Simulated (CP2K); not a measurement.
Two runs for the F K edge of 1,1-difluoroethylene. Run A: CP2K XAS_TDP, all-electron GAPW, PBEh(45%), aug-cc-pVTZ, TDA, no relativity. Run B differs in one setting.

First lines with a strength over 0.0015. A:

```csv
atom,energy (eV),states,"strength, one atom"
"F3 (bonded to C), 2 alike",683.66,1,0.0098
,683.88,1,0.0242
,685.24,1,0.0151
,685.88,1,0.0028
,686.02,1,0.0021
```

B:

| atom | energy (eV) | states | strength, one atom |
| --- | --- | --- | --- |
| F3 (bonded to C), 2 alike | 688.06 | 1 | 0.0097 |
|  | 688.28 | 1 | 0.0241 |
|  | 689.64 | 1 | 0.0150 |
|  | 690.27 | 1 | 0.0028 |
|  | 690.42 | 1 | 0.0021 |

Which was it: the functional, the basis, scalar relativity switched on, GW2X switched on?

GW2X switched on. GW2X shifts an atom's lines together and keeps their spacings. Against PBEh(45%) in aug-cc-pVTZ, the leading line moves by +4.40 eV, to 688.06 eV.

What the underlying runs cost (CP2K, core-level spectrum, PBEh(45%), all-electron, C2H2F2, 6 atoms, basis aug-cc-pVTZ): 2 runs, 29 to 60 s each, on 2 threads of Arm Neoverse V2, shared host.

[Banner, clock and machine lines of the logs are left out without a mark of their own.]

[Logs are printed without paths, hosts, clocks, repeated set-up lines and the standing remarks that a program may print on its own settings, such as how far it seeks lower states.]

[Hosts, paths, dates, database ids (printed as entryN), source tags and the programs' standing remarks are cut or masked in the printed files.]
